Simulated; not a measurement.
# Straining SiO2 (I-42d): density functionals against G0W0, part 3 of 4

Does the cheap functional get the change of gap under strain right for SiO2 (I-42d)?

A semilocal functional, HSE06 and G0W0, plane waves, PAW. Known limits of the many-body steps: not at the basis limit.

So far. Step 12 (Hydrostatic +0.5 %: G0W0): The gap on the mesh goes from 5.80 eV to 9.01 eV, a correction of +3.20 eV. Between the two edge states, bare exchange in place of the xc potential would open the gap by 10.52 eV, and correlation takes back 7.32 eV. Step 13 (Hydrostatic +0.5 %: HSE06): The gap stands +2.04 eV against LDA.

## (14) Uniaxial along z +3.0 %: relaxing the ions

This step: DFT, LDA, plane waves, PAW; PAW set soft_1.

The cell differs from the one that the last finished run ended in (a 5.054 → 5.113 Å, b 5.054 → 5.113 Å, c 5.054 → 5.113 Å, α 123.7 → 124.7°, β 123.7 → 124.7°, γ 83.8 → 82.1°).

Input file input.yaml:

```yaml
crystal:
  lattice:
    - [-2.37405, 2.37405, 3.85632]
    - [2.37405, -2.37405, 3.85632]
    - [2.37405, 2.37405, -3.85632]
  atoms:
    - { symbol: Si, position: [0.0, 0.0, 0.0] }
    - { symbol: Si, position: [0.75, 0.25, 0.5] }
    - { symbol: O, position: [0.99183108, 0.625, 0.86683108] }
    - { symbol: O, position: [0.375, 0.24183108, 0.36683108] }
    - { symbol: O, position: [0.75816892, 0.125, 0.13316892] }
    - { symbol: O, position: [0.875, 0.00816892, 0.63316892] }
kpoints:
  mp_grid: { grid: [6, 6, 6] }
hamiltonian:
  xc: lda
  pseudopotentials: { kind: paw, paw: { folder: soft_1 }, xc_functional: pbe }
scf:
  occupations: { method: fermi_dirac, width: 0.02 }
relax:
  f_tol: 0.01
```

Started as:

```sh
$ dft run input.yaml --threads 3 --pin off --max-ram 92160MiB --backend cuda --events-out ev --progress --plain --runs-dir out --devices 1 --max-vram 13GiB
```

Numbers of over 12 decimals in the logs are rounded to 6 here.

What it wrote:

```text
GPUs: using 1 of 1 available (devices: 1).
[...]
GPU FFT provider: cuFFT
GPU libraries: cuBLAS 13.8.2, cuFFT 12.4.0, cuSOLVER 12.3.4
Crystal: 6 atoms, lattice volume = 86.939 Å³
Basis set: ecut = 420 eV, 1677 PW (Γ)
Bands: 22, of which v1, the nominal top of the filled ones, is band 16 counted from 1 (15 counted from 0)
Symmetry: 8 space group operations
[...]
k-points: 30 of 216 (time reversal used)
[...]
--- Relaxed structure (4 steps of the walk, 4 accepted, 0 SCFs on fresh bases) ---
  F+E_penalty+E_count = -3445.31752515 eV   max|allowed force component| = 6.587e-4 eV/Å
  atoms:
    - { symbol: Si, position: [0, 0, 0] }
    - { symbol: Si, position: [0.750000, 0.250000, 0.500000] }
    - { symbol: O, position: [0.983042, 0.625000, 0.858042] }
    - { symbol: O, position: [0.375000, 0.233042, 0.358042] }
    - { symbol: O, position: [0.766958, 0.125000, 0.141958] }
    - { symbol: O, position: [0.875000, 0.016958, 0.641958] }
[key lines of the parts left out:]
SCF converged after 5 iterations
Free energy (F): -3445.317525 eV
Fermi energy:    3.557771 eV
```

It took 9 s on 1 × NVIDIA H100 80GB HBM3 (shared by 6 runs) with 3 threads of AMD EPYC 7R13 (Zen 3), shared host; peak memory 0.88 GiB; 6.4 s of CPU time.

Relaxation path:

| step | energy less that of the first step (eV) | largest force component (eV/Å) |
| --- | --- | --- |
| 1 | 0.0000 | 0.3285 |
| 2 | -0.0097 | 0.2608 |
| 3 | -0.0268 | 0.0199 |
| 4 | -0.0269 | 0.0007 |

Forces are held to the 8 operations that the run works with; a distortion that breaks them can't arise in this run.

The atoms that moved most (Å):

| atom | dx | dy | dz | length |
| --- | --- | --- | --- | --- |
| O3 | 0.000 | -0.042 | 0.000 | 0.042 |
| O4 | -0.042 | 0.000 | 0.000 | 0.042 |
| O5 | 0.000 | 0.042 | 0.000 | 0.042 |
| O6 | 0.042 | 0.000 | 0.000 | 0.042 |

The relaxed structure:

```xyz
6
Lattice="-2.3740 2.3740 3.8563 2.3740 -2.3740 3.8563 2.3740 2.3740 -3.8563" Properties=species:S:1:pos:R:3 pbc="T T T"
Si    0.0000    0.0000    0.0000
Si    0.0000    2.3740    1.9282
O     1.1870    2.8870    2.8922
O     0.5130    1.1870    0.9641
O    -1.1870    1.8611    2.8922
O    -0.5130    3.5611    0.9641
```

## (15) Uniaxial along z +3.0 %: LDA

Input file input.yaml:

```yaml
crystal:
  lattice:
    - [-2.37405, 2.37405, 3.85632]
    - [2.37405, -2.37405, 3.85632]
    - [2.37405, 2.37405, -3.85632]
  atoms:
    - { symbol: Si, position: [0.0, 0.0, 0.0] }
    - { symbol: Si, position: [0.75, 0.25, 0.5] }
    - { symbol: O, position: [0.9830423018, 0.625, 0.8580423018] }
    - { symbol: O, position: [0.375, 0.2330423018, 0.3580423018] }
    - { symbol: O, position: [0.7669576982, 0.125, 0.1419576982] }
    - { symbol: O, position: [0.875, 0.0169576982, 0.6419576982] }
kpoints:
  mp_grid: { grid: [8, 8, 8] }
  band_path:
    path:
      - [0.0, 0.0, 0.0]
      - [0.0, 0.0, 0.5]
      - [0.25, 0.25, 0.25]
      - [0.0, 0.5, 0.0]
      - [0.5, 0.5, -0.5]
      - [0.35051897, 0.64948103, -0.35051897]
      - [-0.35051897, 0.35051897, 0.35051897]
      - [-0.20103795, 0.20103795, 0.5]
    npoints: 1
hamiltonian:
  xc: lda
  pseudopotentials: { kind: paw, paw: { folder: soft_1 }, xc_functional: pbe }
scf:
  occupations: { method: fermi_dirac, width: 0.02 }
  n_extra_bands: 6
output:
  eigenvalues: true
  forces: true
  stress: true
```

What it wrote:

```text
[...]
GPUs: using 1 of 1 available (devices: 1).
[...]
GPU FFT provider: cuFFT
GPU libraries: cuBLAS 13.8.2, cuFFT 12.4.0, cuSOLVER 12.3.4
Crystal: 6 atoms, lattice volume = 86.939 Å³
Basis set: ecut = 420 eV, 1677 PW (Γ)
Bands: 22, of which v1, the nominal top of the filled ones, is band 16 counted from 1 (15 counted from 0)
Symmetry: 8 space group operations
[...]
k-point 0: bands = [... 12 lower, -0.8622, -0.2365, 0.7083, 0.7083, 6.3778, 9.1606, 11.2034, 11.2034, ... 2 higher]
  k-point 1: bands = [... 12 lower, -0.8444, -0.1893, 0.6568, 0.6778, 6.7369, 9.4228, 10.6603, 11.0974, ... 2 higher]
  k-point 2: bands = [... 12 lower, -0.7598, -0.1220, 0.5324, 0.5871, 7.6480, 10.0837, 10.2531, 10.7720, ... 2 higher]
  k-point 58: bands = [... 12 lower, -0.8483, -0.8483, 0.5507, 0.5507, 9.2647, 9.2647, 10.4437, 10.4437, ... 2 higher]
[key lines of the parts left out:]
SCF converged after 7 iterations
Free energy (F): -3445.317375 eV
Fermi energy:    3.566028 eV
P = ⅓ Tr σ = -1.2587 GPa (-12.587 kbar)
```

Wall time 8.7 s (1 × NVIDIA H100 80GB HBM3 (shared by 6 runs) with 3 threads); peak memory 0.87 GiB; 8.6 s of CPU time.

Numbers from this step:

| Quantity | Value |
| --- | --- |
| pressure | -1.259 GPa |
| gap | 5.670 eV |
| valence top at | Γ |
| conduction bottom at | Γ |
| least direct gap | 5.670 eV |

The gap is direct, at Γ.

## (16) Uniaxial along z +3.0 %: G0W0

This step: G0W0 on LDA, plane waves, PAW; PAW set soft_1.

input.yaml, the sections that differ from step 15:

```yaml
kpoints:
  mp_grid: { grid: [4, 4, 4] }
scf:
  occupations: { method: fixed }
gw:
  n_empty_bands: 317
  ecut_chi: 140
  qp_bands: [v2, c2]
  qp_kpoints: band_edges
  screening: { model: contour_deformation }
# crystal, hamiltonian: as in step 15
# output: removed
```

What it wrote:

```text
GPUs: using 1 of 1 available (devices: 1).
[...]
GPU FFT provider: cuFFT
GPU libraries: cuBLAS 13.8.2, cuFFT 12.4.0, cuSOLVER 12.3.4
Crystal: 6 atoms, lattice volume = 86.939 Å³
Basis set: ecut = 420 eV, 1677 PW (Γ)
Bands: 22, of which v1, the nominal top of the filled ones, is band 16 counted from 1 (15 counted from 0)
Symmetry: 8 space group operations
[...]
k-points: 13 of 64 (time reversal used)
[...]
1    18     10.0837    -5.7046    -3.9498   -11.5470  0.8598    12.0004    11.9763  root
[...]
12    15      0.5507   -26.5376     4.0994   -20.7103  0.8031    -1.2033    -1.1771  root
    12    16      0.5507   -26.5376     4.0994   -20.7103  0.8031    -1.2033    -1.1771  root
    12    17      9.2647    -6.7363    -3.3756   -11.7985  0.8606    10.9694    10.9513  root
    12    18      9.2647    -6.7363    -3.3756   -11.7985  0.8606    10.9694    10.9513  root
[key lines of the parts left out:]
SCF converged after 7 iterations
Free energy (F): -3445.317378 eV
Fermi energy:    0.708304 eV
```

The job ended after 28 s (1 × NVIDIA H100 80GB HBM3 (shared by 6 runs) with 3 threads; peak memory 1.4 GiB).

This step gave:

```
bands summed                                 : 333
RPA ε∞ on this mesh (eigenvalues)            : 2.178, 2.178, 2.269
plane waves in the screening matrix          : 323
G0W0 gap on the mesh                         : 8.866 eV
k of the valence top                         : 0, 0, 0
k of the conduction bottom                   : 0, 0, 0
starting gap on the mesh                     : 5.670 eV
least direct G0W0 gap on the computed points : 8.866 eV
```

The gap on the mesh goes from 5.67 eV to 8.87 eV, a correction of +3.20 eV. Between the two edge states, bare exchange in place of the xc potential would open the gap by 10.50 eV, and correlation takes back 7.30 eV.

## (17) Uniaxial along z +3.0 %: HSE06

This step: DFT, HSE06, plane waves, PAW; PAW set soft_1.

Edit input.yaml of step 16 so:

```diff
@@ -14,12 +14,20 @@
   mp_grid: { grid: [4, 4, 4] }
+  band_path:
+    path:
+      - [0.0, 0.0, 0.0]
+      - [0.0, 0.0, 0.5]
+      - [0.25, 0.25, 0.25]
+      - [0.0, 0.5, 0.0]
+      - [0.5, 0.5, -0.5]
+      - [0.35051897, 0.64948103, -0.35051897]
+      - [-0.35051897, 0.35051897, 0.35051897]
+      - [-0.20103795, 0.20103795, 0.5]
+    npoints: 1
 hamiltonian:
-  xc: lda
-  pseudopotentials: { kind: paw, paw: { folder: soft_1 }, xc_functional: pbe }
+  xc: hse06
+  pseudopotentials: { kind: paw, paw: { folder: soft_1 } }
 scf:
   occupations: { method: fixed }
-gw:
-  n_empty_bands: 317
-  ecut_chi: 140
-  qp_bands: [v2, c2]
-  qp_kpoints: band_edges
-  screening: { model: contour_deformation }
+  n_extra_bands: 6
+output:
+  eigenvalues: true
```

What it wrote:

```text
[...]
GPUs: using 1 of 1 available (devices: 1).
[...]
GPU FFT provider: cuFFT
GPU libraries: cuBLAS 13.8.2, cuFFT 12.4.0, cuSOLVER 12.3.4
Crystal: 6 atoms, lattice volume = 86.939 Å³
Basis set: ecut = 420 eV, 1677 PW (Γ)
Bands: 22, of which v1, the nominal top of the filled ones, is band 16 counted from 1 (15 counted from 0)
Symmetry: 8 space group operations
[...]
k-points: 13 of 64 (time reversal used)
[...]
Fermi energy:    -0.298790 eV
[...]
--- Band table (eV; the first three rows and the last of 13) ---
  k-point 0: bands = [... 12 lower, -1.8795, -1.2995, -0.2988, -0.2988, 7.4005, 10.3416, 12.5721, 12.5721, ... 2 higher]
  k-point 1: bands = [... 12 lower, -1.7995, -1.1581, -0.4788, -0.4256, 8.7128, 11.3196, 11.5484, 12.0636, ... 2 higher]
  k-point 2: bands = [... 12 lower, -1.2731, -1.2731, -0.6783, -0.6783, 10.8605, 10.8605, 11.8426, 11.8426, ... 2 higher]
  k-point 12: bands = [... 12 lower, -1.9425, -1.9425, -0.4633, -0.4633, 10.3967, 10.3967, 11.7005, 11.7005, ... 2 higher]
[key lines of the parts left out:]
Free energy (F): -3548.809164 eV
```

It took 21 s on 1 × NVIDIA H100 80GB HBM3 (shared by 6 runs) with 3 threads; peak memory 1.2 GiB; 24 s of CPU time.

This step gave:

```
gap                  : 7.699 eV
valence top at       : Γ
conduction bottom at : Γ
least direct gap     : 7.699 eV
```

The gap stands +2.03 eV against LDA.

## (18) Biaxial in xy -4.0 %: relaxing the ions

This step: DFT, LDA, plane waves, PAW; PAW set soft_1.

The cell differs from the one that the last finished run ended in (a 5.113 → 4.940 Å, b 5.113 → 4.940 Å, c 5.113 → 4.940 Å, α 124.7 → 125.1°, β 124.7 → 125.1°, γ 82.1 → 81.4°).

Input file input.yaml:

```yaml
crystal:
  lattice:
    - [-2.279088, 2.279088, 3.744]
    - [2.279088, -2.279088, 3.744]
    - [2.279088, 2.279088, -3.744]
  atoms:
    - { symbol: Si, position: [0.0, 0.0, 0.0] }
    - { symbol: Si, position: [0.75, 0.25, 0.5] }
    - { symbol: O, position: [0.99183108, 0.625, 0.86683108] }
    - { symbol: O, position: [0.375, 0.24183108, 0.36683108] }
    - { symbol: O, position: [0.75816892, 0.125, 0.13316892] }
    - { symbol: O, position: [0.875, 0.00816892, 0.63316892] }
kpoints:
  mp_grid: { grid: [6, 6, 6] }
hamiltonian:
  xc: lda
  pseudopotentials: { kind: paw, paw: { folder: soft_1 }, xc_functional: pbe }
scf:
  occupations: { method: fermi_dirac, width: 0.02 }
relax:
  f_tol: 0.01
```

What it wrote:

```text
GPUs: using 1 of 1 available (devices: 1).
[...]
GPU FFT provider: cuFFT
GPU libraries: cuBLAS 13.8.2, cuFFT 12.4.0, cuSOLVER 12.3.4
Crystal: 6 atoms, lattice volume = 77.789 Å³
Basis set: ecut = 420 eV, 1557 PW (Γ)
Bands: 22, of which v1, the nominal top of the filled ones, is band 16 counted from 1 (15 counted from 0)
Symmetry: 8 space group operations
[...]
k-points: 30 of 216 (time reversal used)
[...]
F+E_penalty+E_count = -3445.28806918 eV   max|allowed force component| = 8.398e-3 eV/Å
  atoms:
    - { symbol: Si, position: [5.074320593666737e-19, -1.2685801484166741e-19, 3.8057404452500653e-19] }
    - { symbol: Si, position: [0.75, 0.25, 0.500000] }
    - { symbol: O, position: [1.016708, 0.625000, 0.891708] }
    - { symbol: O, position: [0.375000, 0.266708, 0.391708] }
    - { symbol: O, position: [0.733292, 0.125000, 0.108292] }
    - { symbol: O, position: [0.875, -0.016708, 0.608292] }
[key lines of the parts left out:]
SCF converged after 2 iterations
Free energy (F): -3445.288069 eV
Fermi energy:    4.517117 eV
```

Elapsed: 9.4 s, on 1 × NVIDIA H100 80GB HBM3 (shared by 6 runs) with 3 threads; peak memory 0.86 GiB.

Relaxation path:

| step | energy less that of the first step (eV) | largest force component (eV/Å) |
| --- | --- | --- |
| 1 | 0.0000 | 1.2208 |
| 2 | -0.0964 | 1.0156 |
| 3 | -0.2765 | 0.2879 |
| 4 | -0.2902 | 0.0083 |
| 5 | -0.2902 | 0.0084 |

Forces are held to the 8 operations that the run works with; a distortion that breaks them can't arise in this run.

The atoms that moved most (Å):

| atom | dx | dy | dz | length |
| --- | --- | --- | --- | --- |
| O6 | -0.113 | 0.000 | 0.000 | 0.113 |
| O3 | 0.000 | 0.113 | 0.000 | 0.113 |
| O4 | 0.113 | 0.000 | 0.000 | 0.113 |
| O5 | 0.000 | -0.113 | 0.000 | 0.113 |

Final coordinates:

```xyz
6
Lattice="-2.2791 2.2791 3.7440 2.2791 -2.2791 3.7440 2.2791 2.2791 -3.7440" Properties=species:S:1:pos:R:3 pbc="T T T"
Si    0.0000    0.0000    0.0000
Si    0.0000    2.2791    1.8720
O     1.1395    2.9250    2.8080
O     0.6459    1.1395    0.9360
O    -1.1395    1.6332    2.8080
O    -0.6459    3.4186    0.9360
```

## (19) Biaxial in xy -4.0 %: LDA

Input file input.yaml:

```yaml
crystal:
  lattice:
    - [-2.279088, 2.279088, 3.744]
    - [2.279088, -2.279088, 3.744]
    - [2.279088, 2.279088, -3.744]
  atoms:
    - { symbol: Si, position: [0.0, 0.0, 0.0] }
    - { symbol: Si, position: [0.75, 0.25, 0.5] }
    - { symbol: O, position: [1.0167075537, 0.625, 0.8917075537] }
    - { symbol: O, position: [0.375, 0.2667075537, 0.3917075537] }
    - { symbol: O, position: [0.7332924463, 0.125, 0.1082924463] }
    - { symbol: O, position: [0.875, -0.0167075537, 0.6082924463] }
kpoints:
  mp_grid: { grid: [8, 8, 8] }
  band_path:
    path:
      - [0.0, 0.0, 0.0]
      - [0.0, 0.0, 0.5]
      - [0.25, 0.25, 0.25]
      - [0.0, 0.5, 0.0]
      - [0.5, 0.5, -0.5]
      - [0.35051897, 0.64948103, -0.35051897]
      - [-0.35051897, 0.35051897, 0.35051897]
      - [-0.20103795, 0.20103795, 0.5]
    npoints: 1
hamiltonian:
  xc: lda
  pseudopotentials: { kind: paw, paw: { folder: soft_1 }, xc_functional: pbe }
scf:
  occupations: { method: fermi_dirac, width: 0.02 }
  n_extra_bands: 6
output:
  eigenvalues: true
  forces: true
  stress: true
  write_density: true
  write_potential: true
  elf: true
  volumetric_format: npy
```

What it wrote:

```text
[...]
GPUs: using 1 of 1 available (devices: 1).
[...]
GPU FFT provider: cuFFT
GPU libraries: cuBLAS 13.8.2, cuFFT 12.4.0, cuSOLVER 12.3.4
Crystal: 6 atoms, lattice volume = 77.789 Å³
Basis set: ecut = 420 eV, 1557 PW (Γ)
Bands: 22, of which v1, the nominal top of the filled ones, is band 16 counted from 1 (15 counted from 0)
Symmetry: 8 space group operations
[...]
k-point 0: bands = [... 12 lower, 0.2235, 0.2509, 1.4147, 1.4147, 7.5473, 9.8200, 12.6307, 12.6307, ... 2 higher]
  k-point 1: bands = [... 12 lower, 0.2421, 0.3484, 1.3896, 1.4045, 7.9553, 10.1070, 12.5542, 12.5949, ... 2 higher]
  k-point 2: bands = [... 12 lower, 0.3336, 0.6145, 1.3480, 1.3720, 8.9624, 10.8166, 12.0304, 12.6196, ... 2 higher]
  k-point 58: bands = [... 12 lower, -0.1140, -0.1140, 1.4369, 1.4369, 10.5050, 10.5050, 10.6852, 10.6852, ... 2 higher]
[key lines of the parts left out:]
SCF converged after 7 iterations
Free energy (F): -3445.287934 eV
Fermi energy:    4.525359 eV
P = ⅓ Tr σ = 2.1076 GPa (21.076 kbar)
```

Wall time 7.7 s (1 × NVIDIA H100 80GB HBM3 (shared by 6 runs) with 3 threads); peak memory 0.85 GiB; 6.7 s of CPU time.

This step gave:

```yaml
pressure: 2.108 GPa
gap: 6.110 eV
valence_top_at: M
conduction_bottom_at: Γ
least_direct_gap: 6.133 eV
```

The gap is indirect, with the least direct gap 0.02 eV higher.

## (20) Biaxial in xy -4.0 %: G0W0

This step: G0W0 on LDA, plane waves, PAW; PAW set soft_1.

input.yaml, the sections that differ from step 19:

```yaml
kpoints:
  mp_grid: { grid: [4, 4, 4] }
scf:
  occupations: { method: fixed }
gw:
  n_empty_bands: 317
  ecut_chi: 140
  qp_bands: [v2, c2]
  qp_kpoints: band_edges
  screening: { model: contour_deformation }
# crystal, hamiltonian: as in step 19
# output: removed
```

What it wrote:

```text
GPUs: using 1 of 1 available (devices: 1).
[...]
GPU FFT provider: cuFFT
GPU libraries: cuBLAS 13.8.2, cuFFT 12.4.0, cuSOLVER 12.3.4
Crystal: 6 atoms, lattice volume = 77.789 Å³
Basis set: ecut = 420 eV, 1557 PW (Γ)
Bands: 22, of which v1, the nominal top of the filled ones, is band 16 counted from 1 (15 counted from 0)
Symmetry: 8 space group operations
[...]
k-points: 13 of 64 (time reversal used)
[...]
1    18     10.8165    -5.9574    -4.0302   -11.8229  0.8579    12.6733    12.6518  root
[...]
12    15      1.4369   -26.5139     4.1321   -20.6868  0.8033    -0.2822    -0.2579  root
    12    16      1.4369   -26.5139     4.1321   -20.6868  0.8033    -0.2822    -0.2579  root
    12    17     10.5050    -7.7005    -3.7001   -13.1714  0.8533    12.2956    12.2757  root
    12    18     10.5050    -7.7005    -3.7001   -13.1714  0.8533    12.2956    12.2757  root
[key lines of the parts left out:]
SCF converged after 7 iterations
Free energy (F): -3445.287748 eV
Fermi energy:    1.436909 eV
```

Run time: 23 s. Hardware: 1 × NVIDIA H100 80GB HBM3 (shared by 6 runs) with 3 threads; peak memory 1.3 GiB; 30 s of CPU time.

This step gave:

* bands summed: 333
* RPA ε∞ on this mesh (eigenvalues): 2.314, 2.314, 2.393
* plane waves in the screening matrix: 291
* G0W0 gap on the mesh: 9.303 eV
* k of the valence top: -0.5, -0.5, -0.5
* k of the conduction bottom: 0, 0, 0
* starting gap on the mesh: 6.110 eV
* least direct G0W0 gap on the computed points: 9.350 eV

The gap on the mesh goes from 6.11 eV to 9.30 eV, a correction of +3.19 eV. Between the two edge states, bare exchange in place of the xc potential would open the gap by 10.79 eV, and correlation takes back 7.60 eV.

## (21) Biaxial in xy -4.0 %: HSE06

This step: DFT, HSE06, plane waves, PAW; PAW set soft_1.

Edit input.yaml of step 20 so:

```diff
@@ -14,12 +14,24 @@
   mp_grid: { grid: [4, 4, 4] }
+  band_path:
+    path:
+      - [0.0, 0.0, 0.0]
+      - [0.0, 0.0, 0.5]
+      - [0.25, 0.25, 0.25]
+      - [0.0, 0.5, 0.0]
+      - [0.5, 0.5, -0.5]
+      - [0.35051897, 0.64948103, -0.35051897]
+      - [-0.35051897, 0.35051897, 0.35051897]
+      - [-0.20103795, 0.20103795, 0.5]
+    npoints: 1
 hamiltonian:
-  xc: lda
-  pseudopotentials: { kind: paw, paw: { folder: soft_1 }, xc_functional: pbe }
+  xc: hse06
+  pseudopotentials: { kind: paw, paw: { folder: soft_1 } }
 scf:
   occupations: { method: fixed }
-gw:
-  n_empty_bands: 317
-  ecut_chi: 140
-  qp_bands: [v2, c2]
-  qp_kpoints: band_edges
-  screening: { model: contour_deformation }
+  n_extra_bands: 6
+output:
+  eigenvalues: true
+  write_density: true
+  write_potential: true
+  elf: true
+  volumetric_format: npy
```

What it wrote:

```text
[...]
GPUs: using 1 of 1 available (devices: 1).
[...]
GPU FFT provider: cuFFT
GPU libraries: cuBLAS 13.8.2, cuFFT 12.4.0, cuSOLVER 12.3.4
Crystal: 6 atoms, lattice volume = 77.789 Å³
Basis set: ecut = 420 eV, 1557 PW (Γ)
Bands: 22, of which v1, the nominal top of the filled ones, is band 16 counted from 1 (15 counted from 0)
Symmetry: 8 space group operations
[...]
k-points: 13 of 64 (time reversal used)
[...]
Fermi energy:    0.412668 eV
[...]
--- Band table (eV; the first three rows and the last of 13) ---
  k-point 0: bands = [... 12 lower, -0.7977, -0.7788, 0.3918, 0.3918, 8.6143, 11.0097, 13.9989, 13.9989, ... 2 higher]
  k-point 1: bands = [... 12 lower, -0.7094, -0.4316, 0.3253, 0.3436, 10.0847, 12.0593, 13.3693, 13.9519, ... 2 higher]
  k-point 2: bands = [... 12 lower, -0.2108, -0.2108, 0.2481, 0.2481, 12.3903, 12.3903, 13.0501, 13.0501, ... 2 higher]
  k-point 12: bands = [... 12 lower, -1.2399, -1.2399, 0.4127, 0.4127, 11.7094, 11.7094, 11.9146, 11.9146, ... 2 higher]
[key lines of the parts left out:]
Free energy (F): -3548.691075 eV
```

Elapsed: 16 s, on 1 × NVIDIA H100 80GB HBM3 (shared by 6 runs) with 3 threads; peak memory 1.2 GiB; 17 s of CPU time.

This step gave:

| Item | Value |
| --- | --- |
| gap | 8.202 eV |
| valence top at | M |
| conduction bottom at | Γ |
| least direct gap | 8.222 eV |

The gap stands +2.09 eV against LDA.

(Continued in part 4 of 4.)

[Paths, hosts, dates, memory and timing lines, banners, echoed tables and standing remarks are left out of the program output.]

[Logs are printed without paths, hosts, clocks, repeated set-up lines and the standing remarks that a program may print on its own settings, such as how far it seeks lower states.]

[Runs of the session that timed out or met a known fault of the program may be left out.]

[Cells called generated may have been cut or substituted from an entry of the Crystallography Open Database or the Materials Project.]

[Hosts, paths, dates, database ids (printed as entryN), source tags and the programs' standing remarks are cut or masked in the printed files.]
